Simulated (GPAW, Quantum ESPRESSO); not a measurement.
# Near-edge structure at the Zn K edge of ZnCu (Pm-3m)

Do two independent programs agree on the Zn K edge of ZnCu (Pm-3m)? The same cell and functional are run with XSpectra and with GPAW.

Main program and level: Quantum ESPRESSO 7.5; core-hole supercells, plane-wave PAW PBE (first program; GPAW 26.7.0 follows as the second).

## 1. The starting structure

The structure is cubic, space group Pm-3m (No. 221). Conventional cell: a = 2.945 Å, b = 2.945 Å, c = 2.945 Å, α = 90.00°, β = 90.00°, γ = 90.00°. Nearest to Zn lie 8 Cu at 2.55 Å. Nearest to Cu lie 8 Zn at 2.55 Å. Farther neighbours are not listed.

Coordinates:

```cif
data_structure
_symmetry_space_group_name_H-M 'P 1'
_symmetry_Int_Tables_number 1
_cell_length_a 2.9450
_cell_length_b 2.9450
_cell_length_c 2.9450
_cell_angle_alpha 90.000
_cell_angle_beta 90.000
_cell_angle_gamma 90.000
_cell_volume 25.54
loop_
_atom_site_label
_atom_site_type_symbol
_atom_site_fract_x
_atom_site_fract_y
_atom_site_fract_z
_atom_site_occupancy
Zn1 Zn 0.50000 0.50000 0.50000 1
Cu2 Cu 0.00000 0.00000 0.00000 1
```

## 2. The field without a hole (Quantum ESPRESSO)

The ground state comes first: it tells whether the system has a gap, which decides how the excited electron is treated.

Contents of scf.in:

```
&control
   calculation='scf', prefix='x', pseudo_dir='../pp', outdir='tmp', tprnfor=.true.
/
&system
   ibrav=0, nat=2, ntyp=2, nbnd=16
   ecutwfc=62, ecutrho=400
   occupations='smearing', smearing='mv', degauss=0.015
/
&electrons
   conv_thr=2.0e-08, electron_maxstep=120
   mixing_beta=0.5
/
ATOMIC_SPECIES
Zn3 1.0 Zn.pbe-dn-kjpaw.UPF
Cu 1.0 Cu.pbe-dn-kjpaw.UPF
CELL_PARAMETERS angstrom
  2.94500000 0.00000000 0.00000000
  0.00000000 2.94500000 0.00000000
  0.00000000 0.00000000 2.94500000
ATOMIC_POSITIONS crystal
Zn3  0.50000000 0.50000000 0.50000000
Cu   0.00000000 0.00000000 0.00000000
K_POINTS automatic
9 9 9 0 0 0
```

Contents of Zn.pbe-dn-kjpaw.ld1.in:

```
&input
   title='Zn', zed=30., rel=1, iswitch=3, dft='PBE',
   config='[Ar] 4s2 4p0.3 3d9.7'
/
&inputp
   file_pseudopw='Zn.pbe-dn-kjpaw.UPF', author='',
   lpaw=.true.,
   pseudotype=3,
   lloc=-1,
   rcloc=1.9,
   which_augfun='PSQ',
   rmatch_augfun_nc=.true.,
   nlcc=.true.,
   new_core_ps=.true.,
   rcore=1.0,
   tm=.true.,
   lgipaw_reconstruction=.true., use_paw_as_gipaw=.true.
/
6
4S  1  0  2.00  0.00  1.20  2.20  0.0
4S  1  0  0.00  6.10  1.20  2.20  0.0
4P  2  1  0.30  0.00  1.20  2.20  0.0
4P  2  1  0.00  6.30  1.20  2.20  0.0
3D  3  2  9.70  0.00  1.20  1.70  0.0
3D  3  2  0.00 -0.80  1.20  1.70  0.0
```

Contents of Cu.pbe-dn-kjpaw.ld1.in:

```
&input
   title='Cu', zed=29., rel=1, iswitch=3, dft='PBE',
   config='[Ar] 4s1.5 4p0 3d9.5'
/
&inputp
   file_pseudopw='Cu.pbe-dn-kjpaw.UPF', author='',
   lpaw=.true.,
   pseudotype=3,
   lloc=-1,
   rcloc=1.9,
   which_augfun='PSQ',
   rmatch_augfun_nc=.true.,
   nlcc=.true.,
   new_core_ps=.true.,
   rcore=1.0,
   tm=.true.,
   lgipaw_reconstruction=.true., use_paw_as_gipaw=.true.
/
6
4S  1  0  1.50  0.00  1.30  2.10  0.0
4S  1  0  0.00  6.10  1.30  2.10  0.0
4P  2  1  0.00  0.00  1.30  2.10  0.0
4P  2  1  0.00  6.30  1.30  2.10  0.0
3D  3  2  9.50  0.00  1.30  1.80  0.0
3D  3  2  0.00 -0.20  1.30  1.80  0.0
```

On the command line:

```
$ OMP_NUM_THREADS=1 mpirun --oversubscribe --bind-to none -np 4 pw.x -nk 4 -in scf.in > scf.out
```

Log:

```text
     [... banner and references ...]
using ibrav=0 with symmetry is DISCOURAGED, use correct ibrav instead

     G-vector sticks info
     --------------------

     Using Slab Decomposition

     bravais-lattice index     =            0
     lattice parameter (alat)  =       5.5652  a.u.
     unit-cell volume          =     172.3664 (a.u.)^3
     number of atoms/cell      =            2
     number of atomic types    =            2
     number of electrons       =        23.00
     number of Kohn-Sham states=           16
     kinetic-energy cutoff     =      62.0000  Ry
     charge density cutoff     =     400.0000  Ry
     scf convergence threshold =      2.0E-08
     mixing beta               =       0.5000
     number of iterations used =            8  plain     mixing
     Exchange-correlation= SLA  PW   PBX  PBC
                           (   1   4   3   4   0   0   0)

     celldm(1)=   5.565243  celldm(2)=   0.000000  celldm(3)=   0.000000
     celldm(4)=   0.000000  celldm(5)=   0.000000  celldm(6)=   0.000000

     crystal axes: (cart. coord. in units of alat)
               a(1) = (   1.000000   0.000000   0.000000 )
               a(2) = (   0.000000   1.000000   0.000000 )
               a(3) = (   0.000000   0.000000   1.000000 )

     reciprocal axes: (cart. coord. in units 2 pi/alat)
               b(1) = (  1.000000  0.000000  0.000000 )
               b(2) = (  0.000000  1.000000  0.000000 )
               b(3) = (  0.000000  0.000000  1.000000 )

     PseudoPot. #1 for Zn:     Pseudo is Projector augmented-wave + core cor, Zval = 12.0

     PseudoPot. #2 for Cu:     Pseudo is Projector augmented-wave + core cor, Zval = 11.0

     atomic species   valence    mass     pseudopotential
     Zn3              12.00     1.00000     Zn( 1.00)
     Cu               11.00     1.00000     Cu( 1.00)

     48 Sym. Ops., with inversion, found

   Cartesian axes

     site n.     atom                  positions (alat units)
         1        Zn3    tau(   1) = (   0.5000000   0.5000000   0.5000000  )
         2        Cu     tau(   2) = (   0.0000000   0.0000000   0.0000000  )

     number of k points=    35  Marzari-Vanderbilt smearing, width (Ry)=  0.0150
                       cart. coord. in units 2pi/alat
        k(    1) = (   0.0000000   0.0000000   0.0000000), wk =   0.0027435
        k(    2) = (   0.0000000   0.0000000   0.1111111), wk =   0.0164609
        k(    3) = (   0.0000000   0.0000000   0.2222222), wk =   0.0164609
        k(    4) = (   0.0000000   0.0000000   0.3333333), wk =   0.0164609
        k(    5) = (   0.0000000   0.0000000   0.4444444), wk =   0.0164609
[...]
k(   33) = (   0.3333333   0.3333333   0.4444444), wk =   0.0658436
        k(   34) = (   0.3333333   0.4444444   0.4444444), wk =   0.0658436
        k(   35) = (   0.4444444   0.4444444   0.4444444), wk =   0.0219479

     Dense  grid:    23127 G-vectors     FFT dimensions: (  36,  36,  36)

     Smooth grid:    11363 G-vectors     FFT dimensions: (  27,  27,  27)

     Initial potential from superposition of free atoms

     starting charge      22.9960, renormalised to      23.0000
     Starting wfcs are   18 randomized atomic wfcs
     Checking if some PAW data can be deallocated...

     per-process dynamical memory:    38.9 Mb

     Self-consistent Calculation

     iteration #  1     ecut=    62.00 Ry     beta= 0.50
     Davidson diagonalization with overlap
     ethr =  1.00E-02,  avg # of iterations =  4.0

     Threshold (ethr) on eigenvalues was too large:
     Diagonalizing with lowered threshold

     Davidson diagonalization with overlap
     ethr =  3.11E-04,  avg # of iterations =  2.1

     total energy              =    -456.79195881 Ry
     estimated scf accuracy    <       0.07901373 Ry

     iteration #  2     ecut=    62.00 Ry     beta= 0.50
     Davidson diagonalization with overlap
     ethr =  3.44E-04,  avg # of iterations =  2.1

     total energy              =    -456.80801763 Ry
     estimated scf accuracy    <       0.18538642 Ry

     iteration #  3     ecut=    62.00 Ry     beta= 0.50
     Davidson diagonalization with overlap
     ethr =  3.44E-04,  avg # of iterations =  2.1

     total energy              =    -456.83219027 Ry
     estimated scf accuracy    <       0.00116430 Ry

     iteration #  4     ecut=    62.00 Ry     beta= 0.50
     Davidson diagonalization with overlap
     ethr =  5.06E-06,  avg # of iterations =  5.5

     total energy              =    -456.83250658 Ry
     estimated scf accuracy    <       0.00029803 Ry

     iteration #  5     ecut=    62.00 Ry     beta= 0.50
     Davidson diagonalization with overlap
     ethr =  1.30E-06,  avg # of iterations =  1.7

     total energy              =    -456.83250558 Ry
     estimated scf accuracy    <       0.00011102 Ry

     iteration #  6     ecut=    62.00 Ry     beta= 0.50
     Davidson diagonalization with overlap
     ethr =  4.83E-07,  avg # of iterations =  1.1

     total energy              =    -456.83250978 Ry
     estimated scf accuracy    <       0.00001144 Ry

     iteration #  7     ecut=    62.00 Ry     beta= 0.50
     Davidson diagonalization with overlap
     ethr =  4.97E-08,  avg # of iterations =  2.1

     total energy              =    -456.83251253 Ry
     estimated scf accuracy    <       0.00000107 Ry

     iteration #  8     ecut=    62.00 Ry     beta= 0.50
     Davidson diagonalization with overlap
     ethr =  4.64E-09,  avg # of iterations =  1.9

     total energy              =    -456.83251239 Ry
     estimated scf accuracy    <       0.00000053 Ry

     iteration #  9     ecut=    62.00 Ry     beta= 0.50
     Davidson diagonalization with overlap
     ethr =  2.30E-09,  avg # of iterations =  1.9

     End of self-consistent calculation

          k = 0.0000 0.0000 0.0000 (  1365 PWs)   bands (ev):

     2.2748   4.8598   4.8598   5.5662   5.5662   5.5662   9.0956   9.0956
     9.9474   9.9474   9.9474  18.8508  18.8508  18.8508  23.8722  23.8724

          k = 0.0000 0.0000 0.1111 (  1390 PWs)   bands (ev):

     2.4976   4.8859   4.9076   5.5467   5.5467   5.5761   9.0820   9.1144
     9.8733   9.8733   9.9386  17.0449  19.1891  19.1891  23.9911  24.5035

          k = 0.0000 0.0000 0.2222 (  1406 PWs)   bands (ev):

     3.1457   4.9533   5.0441   5.4976   5.4976   5.6014   9.0466   9.1247
[...]
k = 0.0000 0.0000 0.3333 (  1426 PWs)   bands (ev):

[...]
k = 0.0000 0.0000 0.4444 (  1414 PWs)   bands (ev):

[...]
k = 0.3333 0.3333 0.4444 (  1426 PWs)   bands (ev):

[...]
k = 0.3333 0.4444 0.4444 (  1427 PWs)   bands (ev):

[...]
9.9433  10.1492  13.0621  14.3515  15.4884  16.9320  18.6362  20.5674

          k = 0.4444 0.4444 0.4444 (  1418 PWs)   bands (ev):

     4.9669   4.9958   4.9958   5.8286   5.8286   8.2854   8.4373   8.4373
    10.1572  10.1572  14.5015  16.1659  16.1659  16.5427  18.2685  18.2685

     the Fermi energy is    12.6979 ev

!    total energy              =    -456.83251249 Ry
     total all-electron energy =     -6902.109296 Ry
     estimated scf accuracy    <          7.0E-09 Ry
     smearing contrib. (-TS)   =       0.00002870 Ry
     internal energy E=F+TS    =    -456.83254119 Ry

     The total energy is F=E-TS. E is the sum of the following terms:
     one-electron contribution =     -80.77315253 Ry
     hartree contribution      =      74.22058262 Ry
     xc contribution           =     -91.85355477 Ry
     ewald contribution        =    -173.14515332 Ry
     one-center paw contrib.   =    -185.28126320 Ry

     convergence has been achieved in   9 iterations

     Forces acting on atoms (cartesian axes, Ry/au):

     atom    1 type  1   force =     0.00000000    0.00000000    0.00000000
     atom    2 type  2   force =     0.00000000    0.00000000    0.00000000

     Total force =     0.000000     Total SCF correction =     0.000000

     XML data file, charge density, pseudopotentials, collected wavefunctions

=------------------------------------------------------------------------------=
   JOB DONE.
=------------------------------------------------------------------------------=
```

Wall time 4.7 s (4 MPI ranks of Arm Neoverse V2, shared host); peak memory 0.08 GiB; 18 s of CPU time.

Absorbing atoms carry a label of their own (element plus a letter or digit), as the spectrum program needs them as separate species.

The mesh shows no gap, so the system is treated as a metal and the core electron is put at the Fermi level (neutral cell).

## 3. Spectrum without a core hole, Zn atom 1 (Quantum ESPRESSO)

This cheap baseline ignores the attraction of the hole: it shows the absorber's empty states as they are in the ground state.

The absorber has 8 Cu at 2.55 Å and 6 Zn at 2.94 Å (cube and octahedron, as in bcc, site symmetry m-3m).

Contents of xspectra.in:

```
&input_xspectra
   calculation='xanes_dipole', edge='K'
   prefix='x', outdir='tmp', xiabs=1, xe0=12.6979
   xonly_plot=.false., x_save_file='xanes.sav'
   xniter=3000, xcheck_conv=20, xerror=0.005
   xcoordcrys=.false., xepsilon(1)=1, xepsilon(2)=0, xepsilon(3)=0
/
&plot
   xnepoint=199, xemin=-10, xemax=45, terminator=.true., cut_occ_states=.true.
   xgamma=0.83
/
&pseudos
   filecore='../Zn.wfc'
/
&cut_occ
   cut_desmooth=0.1, cut_stepl=0.05, cut_stepu=0.05, cut_ierror=1e-5
/
8 8 8 0 0 0
```

On the command line:

```
$ OMP_NUM_THREADS=1 mpirun --oversubscribe --bind-to none -np 4 xspectra.x -nk 4 -in xspectra.in > xspectra.out
```

Log:

```text
     [... banner and references ...]
Reading input_file

     calculation: xanes_dipole

     xepsilon  [cartesian coordinates]:   1.000000   0.000000   0.000000

     xonly_plot: FALSE
        => complete calculation: Lanczos + spectrum plot

     filecore (core-wavefunction file): ../Zn.wfc

     main plot parameters:
        cut_occ_states: TRUE
        gamma_mode:  constant
        -> using xgamma [eV]:  0.83
        xemin [eV]: -10.00
        xemax [eV]:  45.00
        xnepoint:  199
        xe0 [eV]:  12.697900 (energy zero read in input file)

[...]
Results of STEP 1 successfully written in x_save_file
     x_save_file name:
     ->  xanes.sav
     x_save_file version:  2

     ... End STEP 1 ...

     ... Begin STEP 2 ...

     The spectrum is calculated using the following parameters:
        xe0 [eV]:   12.6979
        the occupied states are elimintate from the spectrum
        xemin [eV]: -10.00
        xemax [eV]:  45.00
        xnepoint:  199
        constant broadening parameter [eV]:    0.830
        Core level energy [eV]:  -9659.
         (from electron binding energy of neutral atoms in X-ray data booklet)

     Cross-section successfully written in xanes.dat

     ... End STEP 2 ...

                                END JOB XSpectra
```

Run time: 14 s. Hardware: 4 MPI ranks; peak memory 0.08 GiB; 55 s of CPU time.

The Zn K spectrum, Zn atom 1, no core hole (energy from the energy zero of the input (xe0, at the border of filled and empty states); intensity scaled to a mean of 1 over the first 20 eV; the points at xe0, where the cut of filled states can leave a spike, are interpolated):

```
E (eV)  intensity
  -2.0       0.07
  -1.5       0.09
  -1.0       0.11
  -0.5       0.14
   0.0       0.21
   0.5       0.28
   1.0       0.35
   1.5       0.40
   2.0       0.41
   2.5       0.44
   3.0       0.49
   3.5       0.55
   4.0       0.63
   4.5       0.70
   5.0       0.77
   5.5       0.86
   6.0       0.92
   6.5       0.96
   7.0       1.01
   7.5       1.05
   8.0       1.09
   8.5       1.11
   9.0       1.13
   9.5       1.12
  10.0       1.08
  10.5       1.07
  11.0       1.10
  11.5       1.19
  12.0       1.23
  12.5       1.16
  13.0       1.12
  13.5       1.15
  14.0       1.23
  14.5       1.42
  15.0       1.56
  15.5       1.59
  16.0       1.58
  16.5       1.46
  17.0       1.28
  17.5       1.19
  18.0       1.16
  18.5       1.13
  19.0       1.11
  19.5       1.11
  20.0       1.14
  20.5       1.09
  21.0       1.03
  21.5       1.00
  22.0       0.99
  22.5       0.99
  23.0       1.01
  23.5       1.10
  24.0       1.26
  24.5       1.36
  25.0       1.31
  25.5       1.25
  26.0       1.23
  26.5       1.22
  27.0       1.20
  27.5       1.16
  28.0       1.16
  28.5       1.19
  29.0       1.21
  29.5       1.22
  30.0       1.27
  30.5       1.35
  31.0       1.44
  31.5       1.46
  32.0       1.47
```

Main maxima below 30 eV (height): 9.2 eV (1.13), 11.9 eV (1.23), 15.6 eV (1.59), 20.0 eV (1.14) and 24.4 eV (1.36). A K edge sees empty p states on the absorber.

## 4. Reference energy of the supercell (Quantum ESPRESSO)

The photon energy needs a difference of total energies, so the cell and mesh of the coming hole run are first run without a hole.

Contents of scf.in:

```
&control
   calculation='scf', prefix='x', pseudo_dir='../pp', outdir='tmp', tprnfor=.true.
/
&system
   ibrav=0, nat=16, ntyp=2, nbnd=114
   ecutwfc=62, ecutrho=400
   occupations='smearing', smearing='mv', degauss=0.015
/
&electrons
   conv_thr=1.6e-07, electron_maxstep=120
   mixing_beta=0.5
/
ATOMIC_SPECIES
Zn 1.0 Zn.pbe-dn-kjpaw.UPF
Cu 1.0 Cu.pbe-dn-kjpaw.UPF
CELL_PARAMETERS angstrom
  5.89000000 0.00000000 0.00000000
  0.00000000 5.89000000 0.00000000
  0.00000000 0.00000000 5.89000000
ATOMIC_POSITIONS crystal
Zn   0.25000000 0.25000000 0.25000000
Zn   0.25000000 0.25000000 0.75000000
Zn   0.25000000 0.75000000 0.25000000
Zn   0.75000000 0.25000000 0.25000000
Zn   0.25000000 0.75000000 0.75000000
Zn   0.75000000 0.25000000 0.75000000
Zn   0.75000000 0.75000000 0.25000000
Zn   0.75000000 0.75000000 0.75000000
Cu   0.00000000 0.00000000 0.00000000
Cu   0.00000000 0.00000000 0.50000000
Cu   0.00000000 0.50000000 0.00000000
Cu   0.50000000 0.00000000 0.00000000
Cu   0.00000000 0.50000000 0.50000000
Cu   0.50000000 0.00000000 0.50000000
Cu   0.50000000 0.50000000 0.00000000
Cu   0.50000000 0.50000000 0.50000000
K_POINTS automatic
5 5 5 0 0 0
```

On the command line:

```
$ OMP_NUM_THREADS=1 mpirun --oversubscribe --bind-to none -np 4 pw.x -nk 4 -in scf.in > scf.out
```

Log:

```text
     [... banner and references ...]
[banner, memory and clock lines left out]
Found identity + (  0.0000  0.0000 -0.5000) symmetry
     This is a supercell, fractional translations are disabled
     using ibrav=0 with symmetry is DISCOURAGED, use correct ibrav instead

     G-vector sticks info

     bravais-lattice index     =            0
     lattice parameter (alat)  =      11.1305  a.u.
     unit-cell volume          =    1378.9308 (a.u.)^3
[...]
atom    3 type  1   force =     0.00002869   -0.00002869    0.00002869
[...]
atom   15 type  2   force =     0.00000000    0.00000000    0.00000000
     atom   16 type  2   force =     0.00000000    0.00000000    0.00000000

     Total force =     0.000141     Total SCF correction =     0.000263
     SCF correction compared to forces is large: reduce conv_thr to get better values

     XML data file, charge density, pseudopotentials, collected wavefunctions
[key lines of the parts left out:]
!    total energy              =   -3654.66502724 Ry
the Fermi energy is    12.7684 ev
convergence has been achieved in  11 iterations
```

Run time: 2.1 min. Hardware: 4 MPI ranks; peak memory 0.42 GiB; 8.2 min of CPU time.

Reference energy: -751263.915 eV with the cores included.

(Part 1 of 4 ends here.)

[Banner, clock and machine lines of the logs are left out without a mark of their own.]

[Logs are printed without paths, hosts, clocks, repeated set-up lines and the standing remarks that a program may print on its own settings, such as how far it seeks lower states.]

[Hosts, paths, dates, database ids (printed as entryN), source tags and the programs' standing remarks are cut or masked in the printed files.]

[Lists of maxima count a maximum above −3 eV only where it reaches 4 % of the highest in the window and stands out from its surroundings by 2 % of it (1.5 % where it reaches 55 %); shoulders and weaker maxima are passed over, and of the rest the first, up to two pre-edge ones and the few strongest are named.]
